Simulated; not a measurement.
**BO (GaSe-type monolayer): band gap by G0W0 on PBE**

How far does one-shot GW move the PBE gap of BO (GaSe-type monolayer)?

Program: an electronic-structure code. Level of theory: PBE, then G0W0 on it, plane waves, PAW. Results are calculated unless marked as measured.

## Step 1: Starting point

The cell holds 4 atoms: 2 B and 2 O. Its edges and angles: a = 2.171 Å, b = 2.171 Å, c = 32.900 Å, α = 90.0°, β = 90.0°, γ = 120.0°. Vacuum lies along c.

The start is a generated structure, not a measured one. The Coulomb interaction is cut off across the vacuum.

## Step 2: Relaxation

A relaxation at this level of theory: leftover forces would pass straight into the levels.

This step: DFT, PBE, plane waves, PAW; PAW set soft_1.

Input file input.yaml:

```yaml
crystal:
  lattice:
    - [2.17092, 0.0, 0.0]
    - [-1.08546, 1.8800718696, 0.0]
    - [0.0, 0.0, 32.9]
  atoms:
    - { symbol: B, position: [0.3333333333, 0.6666666667, 0.5255319149] }
    - { symbol: B, position: [0.3333333333, 0.6666666667, 0.4744680851] }
    - { symbol: O, position: [0.6666666667, 0.3333333333, 0.5430723404] }
    - { symbol: O, position: [0.6666666667, 0.3333333333, 0.4569276596] }
  periodic: [true, true, false]
kpoints:
  mp_grid: { grid: [12, 12, 1] }
hamiltonian:
  xc: pbe
  pseudopotentials: { kind: paw, paw: { folder: soft_1 } }
scf:
  occupations: { method: fermi_dirac, width: 0.02 }
relax:
  f_tol: 0.01
  max_steps: 100
  cell: {}
output:
  write_density: true
  write_potential: true
  elf: true
  volumetric_format: npy
```

On the command line:

```sh
> dft run input.yaml --threads 4 --pin off --max-ram 17510MiB --backend cpu --events-out ev --progress --plain --runs-dir out
```

Numbers of over 12 decimals in the logs are rounded to 6 here.

The log of the run:

```text
Engine: dft, aarch64-unknown-linux-gnu
Pseudopotentials: kind: paw
Pseudopotential: B, paw, valence charge 3, recommended cutoff 420 eV (normal), soft_1/B.paw
Pseudopotential: O, paw, valence charge 6, recommended cutoff 420 eV (normal), soft_1/O.paw
Functional definition: PBE
  parameter kappa = 0.804
  parameter beta = 0.066725
  exchange = pbe_x(kappa = kappa, mu = beta*pi^2/3)
  correlation = pbe_c(beta = beta)
Crystal: 4 atoms, lattice volume = 134.281 Å³
Basis set: ecut = 420 eV, 2701 PW (Γ), exchange–correlation on 30×30×450 points (8 copies of the dense FFT grid, shifted against one another)
Bands: 13, of which v1, the nominal top of the filled ones, is band 9 counted from 1 (8 counted from 0)
Symmetry: 12 space group operations
Space group: P-6m2 (ITA 187), of the structure as read, at distance tolerance 5.1e-5 Å
k-points: 19 of 144 (time reversal used)
Non-local potential: B, projectors of the file, l = 0: 2, l = 1: 2, l = 2: 1
Non-local potential: O, projectors of the file, l = 0: 2, l = 1: 2, l = 2: 1
PAW form: soft (Blöchl's): semilocal exchange-correlation on the pseudo side does not see the compensation charge
PAW one-centre angular grid: B, 110 points (default); XC on 64 Gauss nodes
PAW one-centre angular grid: O, 110 points (default); XC on 64 Gauss nodes
Initial density: superposition of atomic densities (neutral atoms: chi_scale 0, normalization atom)
Initial wavefunctions: pseudopotential atomic-orbital guess
Functional: x = pbe(κ = 0.804, μ = 0.219515), c = pbe(β = 0.066725)
SCF iter   1: F=—  HF=-1447.939737 eV  |F-HF|=—  |Δ(HF+E_count)|=         —  Δρ=7.73e-2  dr2=5.38e0  ethr=3.10e-3  ⟨swp⟩=12.9  Hψ=2941  notcnv=0
preconditioner: auto → Resta (q_TF=auto, 1.952 Å⁻¹)  ε∞=1.4  [insulator: Δε(μ)=5.882 eV  Ē_g=22.031 eV  σ=0.020 eV  W_gap=1.00  n_scr=20 (ndim 8)  ℏωp=13.6 eV  f_vac=0.802  D(μ)=0.00/eV (n_scr^D=0)  ε∞_Penn≈1.4  vacuum switching on, ρ_ref=3.5e-2 e/Å³]
SCF iter   2: F=—  HF=-1446.211640 eV  |F-HF|=—  |Δ(HF+E_count)|=    1.73e0  Δρ=2.56e-2  dr2=5.50e-1  ethr=3.10e-3  ⟨swp⟩=4.4  Hψ=941  notcnv=0
SCF iter   3: F=—  HF=-1446.118159 eV  |F-HF|=—  |Δ(HF+E_count)|=   9.35e-2  Δρ=9.87e-3  dr2=1.06e-1  ethr=3.06e-3  ⟨swp⟩=5.0  Hψ=686  notcnv=0  defer=1
SCF iter   4: F=—  HF=-1446.101431 eV  |F-HF|=—  |Δ(HF+E_count)|=   1.67e-2  Δρ=3.12e-3  dr2=4.23e-3  ethr=5.87e-4  ⟨swp⟩=4.0  Hψ=711  notcnv=0
SCF iter   5: F=—  HF=-1446.102225 eV  |F-HF|=—  |Δ(HF+E_count)|=   7.93e-4  Δρ=4.79e-4  dr2=1.26e-4  ethr=2.35e-5  ⟨swp⟩=4.4  Hψ=707  notcnv=0
SCF iter   6: F=—  HF=-1446.102300 eV  |F-HF|=—  |Δ(HF+E_count)|=   7.52e-5  Δρ=9.42e-5  dr2=6.27e-6  ethr=7.01e-7  ⟨swp⟩=3.5  Hψ=595  notcnv=0
SCF iter   7: F=—  HF=-1446.102269 eV  |F-HF|=—  |Δ(HF+E_count)|=   3.11e-5  Δρ=1.13e-5  dr2=9.68e-8  ethr=5.56e-10  ⟨swp⟩=14.0  Hψ=2857  notcnv=0
SCF iter   8: F=-1446.102269 eV  HF=-1446.102269 eV  |F-HF|=9.69e-11  |Δ(HF+E_count)|=   8.08e-9  Δρ=9.87e-7  dr2=7.63e-10  ethr=5.38e-10  ⟨swp⟩=11.4  Hψ=2331  notcnv=0
SCF 1 converged in 8 iterations: F = -1446.102269 eV  dr2 = 7.63e-10
  greatest PAW one-centre occupation: 0.881 electrons in one spin orbital (limit 2), on the O atom at site 3 (counted from 0), in its partial waves of l = 0
relax step   1: F+E_penalty+E_count = -1446.10226883 eV  Δ(F+E_penalty+E_count) = +0.000e0 eV  max|allowed force component| = 2.895e0 eV/Å  Δτ_max = 0.0000 Å  P = +91.461 N/m  Ω = 134.281 Å³  fix = [c, alpha, beta]  reactions: c +0.000 N/m  (8 SCF iters, dr2 threshold 1.00e-7 eV, accepted)
[... from here on, the SCF cycles and remarks between the steps are left out ...]
relax step   2: F+E_penalty+E_count = -1447.83598326 eV  Δ(F+E_penalty+E_count) = -1.734e0 eV  max|allowed force component| = 1.509e0 eV/Å  Δτ_max = 0.0295 Å  P = +44.185 N/m  Ω = 147.698 Å³  energy of the carried Pulay correction = -8.003e-3 eV  fix = [c, alpha, beta]  reactions: c +0.000 N/m  (7 SCF iters, dr2 threshold 4.00e-7 eV, accepted)
relax step   3: F+E_penalty+E_count = -1448.55121991 eV  Δ(F+E_penalty+E_count) = -7.152e-1 eV  max|allowed force component| = 5.318e-1 eV/Å  Δτ_max = 0.0188 Å  P = +10.514 N/m  Ω = 162.062 Å³  energy of the carried Pulay correction = -1.577e-2 eV  fix = [c, alpha, beta]  reactions: c +0.000 N/m  (7 SCF iters, dr2 threshold 4.00e-7 eV, accepted)
relax step   4: F+E_penalty+E_count = -1448.60665243 eV  Δ(F+E_penalty+E_count) = -5.543e-2 eV  max|allowed force component| = 2.041e-1 eV/Å  Δτ_max = 0.0080 Å  P = +1.895 N/m  Ω = 166.713 Å³  energy of the carried Pulay correction = -1.813e-2 eV  fix = [c, alpha, beta]  reactions: c +0.000 N/m  (6 SCF iters, dr2 threshold 4.00e-7 eV, accepted)
relax step   5: F+E_penalty+E_count = -1448.60875083 eV  Δ(F+E_penalty+E_count) = -2.098e-3 eV  max|allowed force component| = 5.872e-2 eV/Å  Δτ_max = 0.0019 Å  P = +0.117 N/m  Ω = 167.719 Å³  energy of the carried Pulay correction = -1.863e-2 eV  fix = [c, alpha, beta]  reactions: c +0.000 N/m  (5 SCF iters, dr2 threshold 4.00e-7 eV, accepted)
relax step   6: F+E_penalty+E_count = -1448.60879189 eV  Δ(F+E_penalty+E_count) = -4.106e-5 eV  max|allowed force component| = 1.110e-2 eV/Å  Δτ_max = 0.0022 Å  P = -0.000 N/m  Ω = 167.796 Å³  energy of the carried Pulay correction = -1.867e-2 eV  fix = [c, alpha, beta]  reactions: c -0.000 N/m  (4 SCF iters, dr2 threshold 2.15e-7 eV, accepted)
relax step   7: F+E_penalty+E_count = -1448.60880961 eV  Δ(F+E_penalty+E_count) = -1.772e-5 eV  max|allowed force component| = 8.707e-4 eV/Å  Δτ_max = 0.0009 Å  P = -0.004 N/m  Ω = 167.785 Å³  energy of the carried Pulay correction = -1.867e-2 eV  fix = [c, alpha, beta]  reactions: c -0.000 N/m  (5 SCF iters, dr2 threshold 7.70e-9 eV, accepted)
relax step   8: F+E_penalty+E_count = -1448.69951505 eV  Δ(F+E_penalty+E_count) = -9.071e-2 eV  max|allowed force component| = 3.068e-2 eV/Å  Δτ_max = 0.0000 Å  P = +2.966 N/m  Ω = 167.785 Å³  fix = [c, alpha, beta]  reactions: c +0.000 N/m  stress off target by 2.97e0 N/m on what of the cell is left free  SCF on the basis re-selected at this cell (its energy is not comparable with the rows above)  (7 SCF iters)
relax step   9: F+E_penalty+E_count = -1448.70419058 eV  Δ(F+E_penalty+E_count) = -4.676e-3 eV  max|allowed force component| = 6.630e-3 eV/Å  Δτ_max = 0.0023 Å  P = +0.270 N/m  Ω = 169.737 Å³  energy of the carried Pulay correction = -1.222e-3 eV  fix = [c, alpha, beta]  reactions: c +0.000 N/m  (5 SCF iters, dr2 threshold 4.00e-7 eV, accepted)
relax step  10: F+E_penalty+E_count = -1448.70411375 eV  Δ(F+E_penalty+E_count) = +7.683e-5 eV  max|allowed force component| = 2.567e-3 eV/Å  Δτ_max = 0.0008 Å  P = +0.013 N/m  Ω = 169.941 Å³  energy of the carried Pulay correction = -1.357e-3 eV  fix = [c, alpha, beta]  reactions: c +0.000 N/m  (4 SCF iters, dr2 threshold 1.10e-7 eV, accepted)
relax step  11: F+E_penalty+E_count = -1448.70550646 eV  Δ(F+E_penalty+E_count) = -1.393e-3 eV  max|allowed force component| = 3.028e-3 eV/Å  Δτ_max = 0.0000 Å  P = +0.041 N/m  Ω = 169.941 Å³  fix = [c, alpha, beta]  reactions: c +0.000 N/m  stress off target by 4.13e-2 N/m on what of the cell is left free  SCF on the basis re-selected at this cell (its energy is not comparable with the rows above)  (6 SCF iters)
basis re-selected at this cell: Δ(F+E_penalty+E_count) = -1.393e-3 eV, ΔP = +0.028 N/m vs the last step (what re-selecting the basis moved, of the pressure what is left beyond the Pulay correction that the steps carried, after the strain that the cell walked since its last selection, with what the two solves' SCF thresholds leave and, on support functions, any second-order correction that the steps lacked; it is no m [...]
WARN: The output density's exchange-correlation potential varies sharply where the density is thin. Do not read a vacuum level from v_tot or v_xc, or from such a field of the output density. On a cell that repeats whose density bears no net charge and no dipole along the vacuum's axis use v_es (v_loc + v_h of the components); under efield.dipole_correction with no amplitude use v_es + v_field, which holds any externa [...]
SCF converged after 6 iterations
Free energy (F): -1448.705506 eV
Harris-Foulkes:  -1448.705506 eV  (|F-HF|=1.63e-10)
Internal energy: -1448.705506 eV  (E = F + TS)
E sigma→0 (E₀):  -1448.705506 eV
Fermi energy:    -4.240023 eV
--- Per-component energies (eV) ---
  E_band       = -283.837905
  E_kinetic    = 439.664845
  E_local      = -38477.553320  (includes V_loc(G=0)·N_el)
  E_nonlocal   = 121.114608
  E_hartree    = 18992.843829
  E_xc         = -208.403637
  E_vxc        = -259.519385  (∫ρ·V_xc dr)
  E_paw        = -482.768686  (= ΣΔE_a)
  E_vpaw       = -93.233878  (= ΣTr[D̂ρ^β])
  E_aug_tail   = 0.001592  (compensation charges beyond the density's cutoff)
  E_ewald      = 18166.395263
  E_smearing   = -0.000000  (= −TS)
  E_closure    = 0.000000  (closes the sum)
  Σ components = -1448.705506   (vs F -1448.705506, Δ=0.00e0)
--- Forces (eV/Å), atoms counted from 1 ---
  atom   1  B      0.00000000    -0.00000000    -0.00214851
  atom   2  B      0.00000000    -0.00000000     0.00214851
  atom   3  O      0.00000000     0.00000000     0.00302796
  atom   4  O      0.00000000     0.00000000    -0.00302796
  max |Σ_I F_I| component: 9.46e-16 eV/Å
--- 2D stress c σ (N/m, compression-positive) ---
        0.041296      -0.000000       0.000000
       -0.000000       0.041296       0.000000
        0.000000       0.000000       0.000000
  P = ½ c Tr σ = 0.0413 N/m
--- Band table (eV; the first three rows and the last of 19) ---
  k-point 0: bands = [... 5 lower, -10.1898, -10.0065, -10.0065, -6.9367, -0.5267 (-0.5272°), -0.3625 (-0.3643°), 0.3442, 0.3942]
  k-point 1: bands = [... 5 lower, -10.5561, -10.3812, -10.1781, -6.8276, -0.2977 (-0.2982°), -0.1674 (-0.1687°), 0.5786, 0.6114]
  k-point 2: bands = [... 5 lower, -11.3782, -10.8651, -10.6165, -6.6763, 0.2633 (0.2632°), 0.3648 (0.3644°), 1.0048, 1.2696]
  k-point 18: bands = [... 5 lower, -15.4715, -11.1065, -9.8854, -8.1966, -1.6531, 2.9354, 5.0992, 5.8531]
  ° read free of the cell's end (the report's vacuum.weakly_bound_levels)
--- Relaxed structure (9 steps of the walk, 9 accepted, 2 SCFs on fresh bases) ---
  F+E_penalty+E_count = -1448.70550646 eV   max|allowed force component| = 3.028e-3 eV/Å   (the final SCF, on the basis selected at the relaxed cell)
  cell:  # Å, volume = 169.9411 Å³
    - [2.442226, 0, 0.0]
    - [-1.221113, 2.115030, 0.0]
    - [0.0, 0.0, 32.9]
  atoms:
    - { symbol: B, position: [0.333333, 0.666667, 0.526932] }
    - { symbol: B, position: [0.333333, 0.666667, 0.473068] }
    - { symbol: O, position: [0.666667, 0.333333, 0.544422] }
    - { symbol: O, position: [0.666667, 0.333333, 0.455578] }
```

Elapsed: 12 s, on 4 threads of Arm Neoverse V2, shared host; peak memory 0.41 GiB.

Relaxation path:

```tsv
step	energy less that of the first step (eV)	largest force component (eV/Å)	volume (Å³)
1	0.0000	2.8947	134.28
2	-1.7337	1.5089	147.70
3	-2.4490	0.5318	162.06
4	-2.5044	0.2041	166.71
5	-2.5065	0.0587	167.72
6	-2.5065	0.0111	167.80
7	-2.5065	0.0009	167.79
8*	-2.5972	0.0307	167.79
9	-2.6019	0.0066	169.74
10	-2.6018	0.0026	169.94
11*	-2.6032	0.0030	169.94
```

Relaxation steps marked * repeat the geometry before them on a plane-wave basis chosen anew for their cell, so energy and pressure can jump there.

Forces are held to the 12 operations that the run works with; a distortion that breaks them can't arise in this run.

```tsv
cell as run	before	after	change
a (Å)	2.171	2.442	+12.5 %
b (Å)	2.171	2.442	+12.5 %
```

The atoms that moved most (Å, along periodic axes as changes of fractional coordinates times the final cell, across vacuum about the mean position):

```tsv
atom	dx	dy	dz	length
B2	0.000	0.000	-0.046	0.046
B1	0.000	0.000	0.046	0.046
O3	0.000	0.000	0.044	0.044
O4	0.000	0.000	-0.044	0.044
```

## Step 3: The PBE band structure

Levels along a band path, at the cheap level, show where the edges lie and whether the meshes to come will hold them.

The cell differs from the one that the last finished run ended in (c 32.900 → 29.000 Å).

Input file input.yaml:

```yaml
crystal:
  lattice:
    - [2.442226206, 0.0, 0.0]
    - [-1.221113103, 2.1150299362, 0.0]
    - [0.0, 0.0, 29.0]
  atoms:
    - { symbol: B, position: [0.3333333333, 0.6666666667, 0.5305535553] }
    - { symbol: B, position: [0.3333333333, 0.6666666667, 0.4694464447] }
    - { symbol: O, position: [0.6666666667, 0.3333333333, 0.5503965249] }
    - { symbol: O, position: [0.6666666667, 0.3333333333, 0.4496034751] }
  periodic: [true, true, false]
kpoints:
  mp_grid: { grid: [9, 9, 1] }
  band_path:
    path:
      - [0, 0, 0]
      - [0.5, 0, 0]
      - [0.3333333333333, 0.3333333333333, 0]
      - [0, 0, 0]
    npoints: 10
hamiltonian:
  xc: pbe
  pseudopotentials: { kind: paw, paw: { folder: soft_1 } }
scf:
  occupations: { method: fermi_dirac, width: 0.02 }
  n_extra_bands: 5
output:
  eigenvalues: true
  forces: true
  stress: true
  write_density: true
  write_potential: true
  elf: true
  volumetric_format: npy
```

The log of the run:

```text
[...]
Crystal: 4 atoms, lattice volume = 149.796 Å³
Basis set: ecut = 420 eV, 2839 PW (Γ), exchange–correlation on 36×36×400 points (8 copies of the dense FFT grid, shifted against one another)
Bands: 14, of which v1, the nominal top of the filled ones, is band 9 counted from 1 (8 counted from 0)
Symmetry: 12 space group operations
[...]
k-points: 12 of 81 (time reversal used)
[...]
SCF iter   1: F=—  HF=-1449.938020 eV  |F-HF|=—  |Δ(HF+E_count)|=         —  Δρ=6.28e-2  dr2=4.20e0  ethr=3.10e-3  ⟨swp⟩=11.0  Hψ=1573  notcnv=0
[...]
SCF iter   8: F=-1448.705491 eV  HF=-1448.705491 eV  |F-HF|=1.88e-9  |Δ(HF+E_count)|=   2.96e-8  Δρ=2.81e-6  dr2=7.10e-9  ethr=5.56e-10  ⟨swp⟩=26.5  Hψ=2205  notcnv=0
SCF 1 converged in 8 iterations: F = -1448.705491 eV  dr2 = 7.10e-9
[...]
NSCF: frozen V_eff on 31 k-points
[...]
SCF converged after 8 iterations
Free energy (F): -1448.705491 eV
[...]
Internal energy: -1448.705491 eV  (E = F + TS)
E sigma→0 (E₀):  -1448.705491 eV
Fermi energy:    -4.215382 eV
[...]
--- Forces (eV/Å), atoms counted from 1 ---
  atom   1  B     -0.00000000     0.00000000    -0.00204803
  atom   2  B     -0.00000000     0.00000000     0.00204803
  atom   3  O      0.00000000    -0.00000000     0.00290919
  atom   4  O      0.00000000    -0.00000000    -0.00290919
  max |Σ_I F_I| component: 5.09e-16 eV/Å
--- 2D stress c σ (N/m, compression-positive) ---
        0.043519       0.000000       0.000000
        0.000000       0.043519       0.000000
        0.000000       0.000000       0.000000
  P = ½ c Tr σ = 0.0435 N/m
--- Band table (eV; the first three rows and the last of 12) ---
  k-point 0: bands = [... 5 lower, -10.1899, -10.0065, -10.0065, -6.9368, -0.5248 (-0.5269°), -0.3581 (-0.3637°), 0.5343, 0.6139, ... 1 higher]
  k-point 1: bands = [... 5 lower, -10.9278, -10.5189, -10.3021, -6.7693, -0.1211 (-0.1231°), -0.0213 (-0.0247°), 0.9509, 0.9596, ... 1 higher]
  k-point 2: bands = [... 5 lower, -11.2570, -11.1847, -10.9754, -6.6631, -0.0061 (-0.0061°), 1.0134 (1.0123°), 1.3501 (1.3434°), 2.1128, ... 1 higher]
  k-point 11: bands = [... 5 lower, -15.4716, -11.1066, -9.8855, -8.1967, -1.6532, 2.9353, 5.0991, 5.8530, ... 1 higher]
  ° read free of the cell's end (the report's vacuum.weakly_bound_levels)
```

Run time: 2 s. Hardware: 4 threads; peak memory 0.35 GiB.

This step gave:

```
filled bands                    : 9
gap                             : 4.789 eV
valence top at                  : k = (0.111, 0.111, 0.000)
conduction bottom at            : M
least direct gap                : 5.934 eV
cell height                     : 29.00 Å
thickness between outer atoms   : 2.923 Å
ionisation potential (top face) : 6.649 eV
electron affinity (top face)    : 1.860 eV
```

The gap is indirect, with the least direct gap 1.14 eV higher.

Electronic bands along the path, in eV, zero at the top of the highest nominally filled band:

```tsv
point	band 6	band 7	band 8	band 9	band 10	band 11	band 12	band 13
Γ	-3.54	-3.36	-3.36	-0.29	6.12	6.29	7.18	7.26
halfway	-4.80	-4.51	-4.40	-0.06	6.35	8.02	8.36	9.05
M	-5.44	-5.29	-3.46	-1.72	4.79	7.99	11.00	11.46
halfway	-6.84	-4.94	-3.36	-1.57	5.33	9.71	9.80	12.29
K	-8.82	-4.46	-3.24	-1.55	5.00	9.58	11.75	12.50
halfway	-5.71	-5.40	-4.14	-0.13	7.01	8.49	8.73	9.55
Γ	-3.54	-3.36	-3.36	-0.29	6.12	6.29	7.18	7.26
```

Valence density in the ca plane at fractional y = 0.333, with atoms of O within 0.2 Å of it. It is the smooth field of the valence electrons, not physical close to the nuclei.

Ten steps, logarithmic in the rise over the least value, from '0' (0.0 e/Å³) to '9' (7.6 e/Å³), each cell a mean:
```
00000000000000000013577532246775200000000000
00000000000000000014798632247996310000000000
00000000000000000014899742248997310000000000
00000000000000000014788632247886310000000000
00000000000000000012566533345664200000000000
00000000000000000001344433334432100000000000
00000000000000000001234433334432000000000000
00000000000000000001345433334542100000000000
```
Columns run along c (16.0 Å, from fractional 0.18 to 0.74 of the cell), rows up along a (2.4 Å). Atoms in or near the plane, at fractional coordinates: O at (0.55, 0.67), O at (0.45, 0.67).

ELF in the ca plane at fractional y = 0.333, with atoms of O within 0.2 Å of it. It is the smooth field of the valence electrons, not physical close to the nuclei.

Values, 5 rows by 16 columns, each cell a mean:
```
0.00 0.00 0.00 0.00 0.00 0.01 0.32 0.77 0.60 0.16 0.69 0.75 0.21 0.00 0.00 0.00
0.00 0.00 0.00 0.00 0.00 0.02 0.48 0.74 0.55 0.11 0.57 0.82 0.33 0.01 0.00 0.00
0.00 0.00 0.00 0.00 0.00 0.01 0.30 0.76 0.60 0.19 0.69 0.73 0.19 0.00 0.00 0.00
0.00 0.00 0.00 0.00 0.00 0.00 0.04 0.28 0.38 0.52 0.39 0.22 0.02 0.00 0.00 0.00
0.00 0.00 0.00 0.00 0.00 0.00 0.04 0.30 0.40 0.51 0.41 0.23 0.02 0.00 0.00 0.00
```
Columns run along c (16.0 Å, from fractional 0.18 to 0.74 of the cell), rows up along a (2.4 Å). Atoms in or near the plane, at fractional coordinates: O at (0.55, 0.67), O at (0.45, 0.67).

(Continued in part 2 of 2.)

[Paths, hosts, dates, memory and timing lines, banners, echoed tables and standing remarks are left out of the program output.]

[Logs are printed without paths, hosts, clocks, repeated set-up lines and the standing remarks that a program may print on its own settings, such as how far it seeks lower states.]

[Runs of the session that timed out or met a known fault of the program may be left out.]

[Cells called generated may have been cut or substituted from an entry of the Crystallography Open Database or the Materials Project.]

[Hosts, paths, dates, database ids (printed as entryN), source tags and the programs' standing remarks are cut or masked in the printed files.]
